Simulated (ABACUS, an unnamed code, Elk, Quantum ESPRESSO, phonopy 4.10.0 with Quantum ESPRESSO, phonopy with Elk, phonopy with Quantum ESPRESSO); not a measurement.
## LaNb (Pm-3m): modes at Γ in several programs

Wanted: relaxed cell and Γ modes of LaNb (Pm-3m), from more than one program.

Calculated with Quantum ESPRESSO 7.5; DFT PBEsol, plane waves, GBRV ultrasoft pseudopotentials (first level).

The structure was built from a prototype and need not be the compound's stable phase.

## 1. Set-up

The structure is cubic, space group Pm-3m (No. 221). The conventional cell has a = 3.738 Å, b = 3.738 Å, c = 3.738 Å, α = 90.00°, β = 90.00°, γ = 90.00°. Nearest to La lie 8 Nb at 3.24 Å. Nearest to Nb lie 8 La at 3.24 Å. Farther neighbours are not listed.

## 2. A probe with smearing

A cheap run with smearing and empty bands tells whether the crystal has a gap, which sets the smearing width and the k meshes later on.

This step: DFT PBEsol, scalar-relativistic, plane waves, PAW; PAW set soft_1 (unnamed code).

input.yaml

```yaml
crystal:
  lattice:
    - [3.73848318, 0.0, 0.0]
    - [0.0, 3.73848318, 0.0]
    - [0.0, 0.0, 3.73848318]
  atoms:
    - { symbol: La, position: [0.0, 0.0, 0.0] }
    - { symbol: Nb, position: [0.5, 0.5, 0.5] }
kpoints:
  mp_grid: { grid: [6, 6, 6] }
hamiltonian:
  xc: pbesol
  pseudopotentials: { kind: paw, paw: { folder: soft_1 }, xc_functional: pbe }
scf:
  occupations: { method: gaussian, width: 0.1 }
output:
  forces: true
  stress: true
  eigenvalues: true
```

On the command line:

```
$ dft run input.yaml --threads 2 --pin off --max-ram 5120MiB --backend cpu --events-out ev --progress --plain --runs-dir out
```

Numbers of over 12 decimals in the logs are rounded to 6 here.

The program printed:

```text
Engine: dft, x86_64-unknown-linux-gnu
Pseudopotentials: kind: paw
Pseudopotential: La, paw, valence charge 11, recommended cutoff 420 eV (normal), soft_1/La.paw
Pseudopotential: Nb, paw, valence charge 13, recommended cutoff 420 eV (normal), soft_1/Nb.paw
Functional definition: PBEsol
  exchange = pbesol_x
  correlation = pbesol_c
Crystal: 2 atoms, lattice volume = 52.250 Å³
Basis set: ecut = 420 eV, 1021 PW (Γ), exchange–correlation on 50×50×50 points (8 copies of the dense FFT grid, shifted against one another)
Bands: 16, of which v1, the nominal top of the filled ones, is band 12 counted from 1 (11 counted from 0)
Symmetry: 48 space group operations
Space group: Pm-3m (ITA 221), of the structure as read, at distance tolerance 3.7e-5 Å
k-points: 20 of 216
Non-local potential: La, projectors of the file, l = 0: 3, l = 1: 2, l = 2: 2, l = 3: 3
Non-local potential: Nb, projectors of the file, l = 0: 3, l = 1: 2, l = 2: 2, l = 3: 1
[...]
E_ewald      = -2026.339778
  E_core_change = 0.357746  (= ΣΔE_core)
  E_smearing   = -0.020818  (= −TS)
  E_closure    = -0.000000  (closes the sum)
  Σ components = -10655.527524   (vs F -10655.527524, Δ=0.00e0)
--- Forces (eV/Å), atoms counted from 1 ---
  atom   1  La    -0.00000000     0.00000000     0.00000000
  atom   2  Nb     0.00000000    -0.00000000     0.00000000
  max |Σ_I F_I| component: 1.99e-29 eV/Å
--- Stress (GPa, compression-positive) ---
       -6.628994       0.000000      -0.000000
        0.000000      -6.628994       0.000000
       -0.000000       0.000000      -6.628994
  P = ⅓ Tr σ = -6.6290 GPa (-66.290 kbar)
--- Band table (eV; the first three rows and the last of 20) ---
  k-point 0: bands = [... 8 lower, 9.5523, 11.0765, 11.0765, 14.2607, 14.2607, 14.2607, 16.4822, 16.4822]
  k-point 1: bands = [... 8 lower, 10.0857, 11.2935, 11.5564, 14.1729, 14.1729, 14.3233, 15.9815, 16.4253]
  k-point 2: bands = [... 8 lower, 11.3379, 11.8912, 12.5382, 14.1110, 14.1110, 14.4505, 14.8223, 16.0622]
  k-point 19: bands = [... 8 lower, 12.9957, 12.9957, 12.9957, 13.9643, 13.9643, 13.9643, 15.7585, 16.0148]
[key lines of the parts left out:]
SCF converged after 8 iterations
Free energy (F): -10655.527524 eV
Fermi energy:    13.760387 eV
```

Run time: 4.1 s. Hardware: 2 threads of AMD EPYC 7R13 (Zen 3), shared host; peak memory 0.34 GiB; 2.5 s of CPU time.

Numbers from this step:

```
pressure          : -6.629 GPa
volume per atom   : 26.12 Å³
gap on the k-mesh : 0 eV
```

No gap opens on this mesh, so smearing is kept; the start stands at -6.6 GPa.

## 3. Relaxing the cell, ABACUS PBEsol

A level has its own equilibrium cell, which is sought here; levels that aren't relaxed below take the first one's cell. Plane waves with PseudoDojo NC potentials: the basis doesn't move with the atoms and converges with the cutoff.

This step: DFT PBEsol, scalar-relativistic, plane waves, PseudoDojo norm-conserving pseudopotentials (ABACUS 3.10.1).

relax.py

```python
import os
import numpy as np
from ase.io import read, write
import re
import subprocess
from ase.calculators.calculator import Calculator, all_changes
from ase.data import atomic_masses, atomic_numbers
from ase.units import Bohr, GPa
from ase.constraints import FixSymmetry
from ase.optimize import BFGS
from ase.filters import FrechetCellFilter

INPUT = """INPUT_PARAMETERS
calculation scf
basis_type pw
dft_functional pbesol
ecutwfc 115.0
pseudo_dir ../pseudo
smearing_method fd
smearing_sigma 0.00735
scf_thr 1e-10
scf_nmax 200
mixing_type broyden
mixing_beta 0.5
symmetry 1
cal_force 1
cal_stress 1
"""
KPT = "K_POINTS\n0\nGamma\n12 12 12 0 0 0\n"


class Abacus(Calculator):
    implemented_properties = ['energy', 'free_energy', 'forces', 'stress']

    def calculate(self, atoms=None, properties=None, system_changes=all_changes):
        super().calculate(atoms, properties, system_changes)
        a, d = self.atoms, self.directory
        elements = list(dict.fromkeys(a.symbols))
        stru = 'ATOMIC_SPECIES\n' + ''.join(f'{e} {atomic_masses[atomic_numbers[e]]:.4f} {e}.upf\n' for e in elements)
        stru += f'\nLATTICE_CONSTANT\n{1 / Bohr:.10f}\n\nLATTICE_VECTORS\n' + ''.join('%.10f %.10f %.10f\n' % tuple(v) for v in a.cell)
        stru += '\nATOMIC_POSITIONS\nDirect\n'
        for e in elements:
            x = a.get_scaled_positions(wrap=False)[a.symbols == e]
            stru += f'\n{e}\n0.0\n{len(x)}\n' + ''.join('%.10f %.10f %.10f 1 1 1\n' % tuple(v) for v in x)
        os.makedirs(d, exist_ok=True)
        for name, text in (('INPUT', INPUT), ('KPT', KPT), ('STRU', stru)):
            open(f'{d}/{name}', 'w').write(text)
        subprocess.run('abacus > abacus.out', shell=True, cwd=d, check=True)
        log = open(f'{d}/OUT.ABACUS/running_scf.log').read()
        if 'convergence has not been achieved' in log:
            raise RuntimeError('SCF not converged')
        rows = lambda head, n, k: np.array([l.split()[-3:] for l in log.split(head)[-1].split('\n') if len(l.split()) == k and re.search(r'\d\.\d', l)][:n], float)
        self.results['energy'] = self.results['free_energy'] = float(re.findall(r'!FINAL_ETOT_IS\s+(\S+)', log)[-1])
        self.results['forces'] = rows('TOTAL-FORCE (eV/Angstrom)', len(a), 4)
        if 'TOTAL-STRESS' in log:
            self.results['stress'] = -rows('TOTAL-STRESS (KBAR)', 3, 3).flat[[0, 4, 8, 5, 2, 1]] * 0.1 * GPa


def calculator(label):
    return Abacus(directory=label)

atoms = read('POSCAR')
atoms.set_constraint(FixSymmetry(atoms, symprec=1e-3))
atoms.calc = calculator('relax')
opt = BFGS(FrechetCellFilter(atoms), trajectory='relax.traj')
if not opt.run(fmax=0.002, steps=80):
    raise RuntimeError('relaxation not converged')
print('cell', atoms.cell.cellpar().round(4), 'volume per atom', round(atoms.get_volume() / len(atoms), 4))
```

POSCAR

```
La Nb
 1.0000000000000000
     3.7384831799999998    0.0000000000000000    0.0000000000000000
     0.0000000000000000    3.7384831799999998    0.0000000000000000
     0.0000000000000000    0.0000000000000000    3.7384831799999998
 La  Nb 
   1   1
Direct
  0.0000000000000000  0.0000000000000000  0.0000000000000000
  0.5000000000000000  0.5000000000000000  0.5000000000000000
```

On the command line:

```
$ OMP_NUM_THREADS=2 python relax.py
```

The program printed:

```text
Info: Local MPI proc number: 1,OpenMP thread number: 2,Total thread number: 2,Local thread limit: 48
```

The run was cut off at its time limit.

The time allotted to this level ran out, so this level gives no phonons.

## 4. Forces on displaced atoms, Quantum ESPRESSO PBEsol

At the zone centre all cells move alike, so single atoms of the unit cell are moved, by 0.02 Å along the few directions that symmetry leaves unlike. Plane waves with GBRV ultrasoft potentials: the basis doesn't move with the atoms and converges with the cutoff. No relaxation ended before, so this is the starting cell.

This step: DFT PBEsol, plane waves, GBRV ultrasoft pseudopotentials (Quantum ESPRESSO 7.5).

forces.py

```python
import os
import numpy as np
from ase.io import read, write
from ase.calculators.espresso import Espresso, EspressoProfile
from glob import glob

def calculator(label):
    return Espresso(profile=EspressoProfile(command='mpirun -n 2 pw.x -nk 2', pseudo_dir=os.path.abspath('pseudo')), directory=label,
                    pseudopotentials={'La': 'La.upf', 'Nb': 'Nb.upf'}, kpts=(12, 12, 12),
                    input_data=dict(ecutwfc=40.0, ecutrho=240.0, occupations='smearing', smearing='fd', degauss=0.00735, conv_thr=1e-10,
                                    mixing_beta=0.7, electron_maxstep=200, tprnfor=True, tstress=False))

forces = []
for name in sorted(glob('POSCAR-*')):
    atoms = read(name, format='vasp')
    atoms.calc = calculator(name.replace('POSCAR', 'disp'))
    forces.append(atoms.get_forces())
    print(name, 'energy', round(atoms.get_potential_energy(), 6), 'eV  largest force', round(float(abs(forces[-1]).max()), 5), 'eV/A', flush=True)
np.save('forces.npy', np.array(forces))
```

POSCAR is that of step 3.

displace.py

```python
import phonopy
from phonopy.interface.calculator import read_crystal_structure, write_supercells_with_displacements

cell, info = read_crystal_structure('POSCAR', interface_mode='vasp')
ph = phonopy.Phonopy(cell, supercell_matrix=[1, 1, 1], primitive_matrix='P')
ph.generate_displacements(distance=0.02)
write_supercells_with_displacements('vasp', ph.supercell, ph.supercells_with_displacements)
ph.save('phonopy_disp.yaml')
print(len(ph.supercells_with_displacements), 'displaced supercells of', len(ph.supercell), 'atoms')
```

On the command line:

```
$ python displace.py
$ python forces.py
```

The program printed:

```text
POSCAR-001 energy -2993.457401 eV  largest force 0.06518 eV/A
POSCAR-002 energy -2993.457393 eV  largest force 0.06555 eV/A
```

The largest force component is 0.066 eV/Å.

## 5. From forces to phonons, Quantum ESPRESSO PBEsol

Forces over shifts give the constants, symmetry fills in the rest, and the drift of the forces is removed so that the acoustic modes vanish at Γ.

phonons.py

```python
import numpy as np
import phonopy

ph = phonopy.load('phonopy_disp.yaml', produce_fc=False, is_nac=False)
f = np.load('forces.npy')
ph.forces = f - f.mean(axis=1, keepdims=True)
ph.produce_force_constants()
ph.symmetrize_force_constants()
ph.run_qpoints([[0, 0, 0]])
print('THz', np.round(ph.qpoints.frequencies[0], 3))
ph.set_irreps([0, 0, 0], degeneracy_tolerance=0.05)
ph.show_irreps()
```

On the command line:

```
$ python phonons.py
```

The program printed:

```text
THz [0.    0.    0.    3.788 3.788 3.788]

-------------------------------
  Irreducible representations
-------------------------------
q-point: [0. 0. 0.]
Point group: m-3m
Point group at q-point: m-3m

Original rotation matrices:

     1         2         3         4         5         6
 --------  --------  --------  --------  --------  --------
  1  0  0  -1  0  0   0 -1  0   0  1  0  -1  0  0   1  0  0
  0  1  0   0 -1  0   1  0  0  -1  0  0   0 -1  0   0  1  0
  0  0  1   0  0 -1   0  0  1   0  0 -1   0  0  1   0  0 -1

     7         8         9        10        11        12
 --------  --------  --------  --------  --------  --------
  0  1  0   0 -1  0   1  0  0  -1  0  0   0 -1  0   0  1  0
 -1  0  0   1  0  0   0 -1  0   0  1  0  -1  0  0   1  0  0
  0  0  1   0  0 -1   0  0 -1   0  0  1   0  0 -1   0  0  1

    13        14        15        16        17        18
 --------  --------  --------  --------  --------  --------
 -1  0  0   1  0  0   0  1  0   0 -1  0   0  0  1   0  0 -1
  0  1  0   0 -1  0   1  0  0  -1  0  0   1  0  0  -1  0  0
  0  0 -1   0  0  1   0  0 -1   0  0  1   0  1  0   0 -1  0

    19        20        21        22        23        24
 --------  --------  --------  --------  --------  --------
  0  0  1   0  0 -1   0  0  1   0  0 -1   0  0  1   0  0 -1
  0 -1  0   0  1  0  -1  0  0   1  0  0   0  1  0   0 -1  0
  1  0  0  -1  0  0   0 -1  0   0  1  0  -1  0  0   1  0  0

    25        26        27        28        29        30
 --------  --------  --------  --------  --------  --------
  0  0 -1   0  0  1   0  0 -1   0  0  1   0  0 -1   0  0  1
  1  0  0  -1  0  0   0 -1  0   0  1  0  -1  0  0   1  0  0
  0 -1  0   0  1  0  -1  0  0   1  0  0   0  1  0   0 -1  0

    31        32        33        34        35        36
 --------  --------  --------  --------  --------  --------
  0  0 -1   0  0  1   0  1  0   0 -1  0   1  0  0  -1  0  0
[...]
37        38        39        40        41        42
 --------  --------  --------  --------  --------  --------
[...]
43        44        45        46        47        48
 --------  --------  --------  --------  --------  --------
[...]
Transformation matrix:

 1.000  0.000  0.000
 0.000  1.000  0.000
 0.000  0.000  1.000

Rotation matrices after transformation matrix:

     E         i        C4        S4       C4^2       sgh
 --------  --------  --------  --------  --------  --------
[...]
C4        S4       C4^2       sgh       C2        sgd
 --------  --------  --------  --------  --------  --------
[...]
C4^2       sgh       C2        sgd       C3        S6
 --------  --------  --------  --------  --------  --------
[...]
C2        sgd       C3        S6        C4        S4
 --------  --------  --------  --------  --------  --------
[...]
C3        S6        C2        sgd       C3        S6
 --------  --------  --------  --------  --------  --------
[...]
C4        S4        C3        S6        C4        S4
 --------  --------  --------  --------  --------  --------
[...]
0  1  0   0 -1  0   0  0  1   0  0 -1   0  0  1   0  0 -1
  1  0  0  -1  0  0   1  0  0  -1  0  0   0 -1  0   0  1  0

    C3        S6        C2        sgd       C3        S6
 --------  --------  --------  --------  --------  --------
  0 -1  0   0  1  0  -1  0  0   1  0  0   0 -1  0   0  1  0
  0  0  1   0  0 -1   0  0  1   0  0 -1   0  0 -1   0  0  1
 -1  0  0   1  0  0   0  1  0   0 -1  0   1  0  0  -1  0  0

    C2        sgd       C3        S6        C4        S4
 --------  --------  --------  --------  --------  --------
 -1  0  0   1  0  0   0  1  0   0 -1  0   1  0  0  -1  0  0
  0  0 -1   0  0  1   0  0 -1   0  0  1   0  0 -1   0  0  1
  0 -1  0   0  1  0  -1  0  0   1  0  0   0  1  0   0 -1  0

Character table:

  1 (   0.000): T1u
    ( 3,   0.0) ( 3, 180.0) ( 1,   0.0) ( 1, 180.0) ( 1, 180.0) ( 1,   0.0)
    ( 1,   0.0) ( 1, 180.0) ( 1, 180.0) ( 1,   0.0) ( 1, 180.0) ( 1,   0.0)
    ( 1, 180.0) ( 1,   0.0) ( 1, 180.0) ( 1,   0.0) ( 0,   0.0) ( 0,   0.0)
    ( 1, 180.0) ( 1,   0.0) ( 0,   0.0) ( 0,   0.0) ( 1,   0.0) ( 1, 180.0)
    ( 0,   0.0) ( 0,   0.0) ( 1, 180.0) ( 1,   0.0) ( 0,   0.0) ( 0,   0.0)
    ( 1,   0.0) ( 1, 180.0) ( 0,   0.0) ( 0,   0.0) ( 1,   0.0) ( 1, 180.0)
    ( 0,   0.0) ( 0,   0.0) ( 1, 180.0) ( 1,   0.0) ( 0,   0.0) ( 0,   0.0)
    ( 1, 180.0) ( 1,   0.0) ( 0,   0.0) ( 0,   0.0) ( 1,   0.0) ( 1, 180.0)

  4 (   3.788): T1u
    ( 3,   0.0) ( 3, 180.0) ( 1,   0.0) ( 1, 180.0) ( 1, 180.0) ( 1,   0.0)
    ( 1,   0.0) ( 1, 180.0) ( 1, 180.0) ( 1,   0.0) ( 1, 180.0) ( 1,   0.0)
    ( 1, 180.0) ( 1,   0.0) ( 1, 180.0) ( 1,   0.0) ( 0,   0.0) ( 0,   0.0)
    ( 1, 180.0) ( 1,   0.0) ( 0,   0.0) ( 0,   0.0) ( 1,   0.0) ( 1, 180.0)
    ( 0,   0.0) ( 0,   0.0) ( 1, 180.0) ( 1,   0.0) ( 0,   0.0) ( 0,   0.0)
    ( 1,   0.0) ( 1, 180.0) ( 0,   0.0) ( 0,   0.0) ( 1,   0.0) ( 1, 180.0)
    ( 0,   0.0) ( 0,   0.0) ( 1, 180.0) ( 1,   0.0) ( 0,   0.0) ( 0,   0.0)
    ( 1, 180.0) ( 1,   0.0) ( 0,   0.0) ( 0,   0.0) ( 1,   0.0) ( 1, 180.0)
```

Worked out from the results:

```yaml
highest_optical_zone_centre_mode_no_lo_to_term: 126.3 cm⁻¹
lowest_optical_zone_centre_mode: 126.3 cm⁻¹
```

No LO-TO term; unit eigenvectors of the mass-weighted matrix. Modes at Γ, with each element's share of the kinetic energy:

| mode | frequency (cm⁻¹) | symmetry | La % | Nb % |
| --- | --- | --- | --- | --- |
| 1 | 0.0 | T1u | 60 | 40 |
| 2 | 0.0 | T1u | 60 | 40 |
| 3 | 0.0 | T1u | 60 | 40 |
| 4 | 126.3 | T1u | 40 | 60 |
| 5 | 126.3 | T1u | 40 | 60 |
| 6 | 126.3 | T1u | 40 | 60 |

Displacements in mode 4 (126.3 cm⁻¹), the largest set to 1:
```
La1  0.00  0.00 -0.67
Nb2  0.00  0.00  1.00
```

The lowest optical mode at Γ lies at 126 cm⁻¹.

## 6. Displaced cells, Elk PBEsol

An all-electron basis needs no pseudopotential; its forces carry a basis error. Each shift is made both ways, which removes forces left at rest. No relaxation ended before, so this is the starting cell.

This step: DFT PBEsol, all-electron LAPW, scalar-relativistic valence (Elk 11.2.3 (patched)).

forces.py

```python
import os
import numpy as np
from ase.io import read, write
from ase.calculators.elk import ELK, ElkProfile
from glob import glob

def calculator(label):
    return ELK(profile=ElkProfile(command='elk', sppath=os.path.abspath('species') + '/'), directory=label, tasks=[0], xctype=22, ngridk=np.array((12, 12, 12)),
               rgkmax=7.0, gmaxvr=14.0, lmaxo=8, lmaxapw=10, stype=3, swidth=0.00367, epspot=1e-8, epsengy=1e-6, maxscl=200, mixtype=3, nempty=6)

forces = []
for name in sorted(glob('POSCAR-*')):
    atoms = read(name, format='vasp')
    atoms.calc = calculator(name.replace('POSCAR', 'disp'))
    forces.append(atoms.get_forces())
    print(name, 'energy', round(atoms.get_potential_energy(), 6), 'eV  largest force', round(float(abs(forces[-1]).max()), 5), 'eV/A', flush=True)
np.save('forces.npy', np.array(forces))
```

POSCAR is that of step 4.

displace.py, as its differences from that of step 4:

```diff
@@ -5,3 +5,3 @@
 ph = phonopy.Phonopy(cell, supercell_matrix=[1, 1, 1], primitive_matrix='P')
-ph.generate_displacements(distance=0.02)
+ph.generate_displacements(distance=0.03, is_plusminus=True)
 write_supercells_with_displacements('vasp', ph.supercell, ph.supercells_with_displacements)
```

On the command line:

```
$ python displace.py
$ OMP_NUM_THREADS=2 python forces.py
```

The program printed:

```text
POSCAR-001 energy -335046.078385 eV  largest force 0.1162 eV/A
POSCAR-002 energy -335046.078376 eV  largest force 0.11612 eV/A
POSCAR-003 energy -335046.078376 eV  largest force 0.11612 eV/A
POSCAR-004 energy -335046.078385 eV  largest force 0.1162 eV/A
```

Worked out from the results:

- net force left over, by displaced cell: 0, 0, 0, 0 eV/Å

The largest force component is 0.12 eV/Å.

(Part 1 of 2 ends here.)

[Host names and launcher messages were left out of these logs when they were recorded.]

[Logs are printed without paths, hosts, clocks, repeated set-up lines and the standing remarks that a program may print on its own settings, such as how far it seeks lower states.]

[Hosts, paths, dates, database ids (printed as entryN), source tags and the programs' standing remarks are cut or masked in the printed files.]
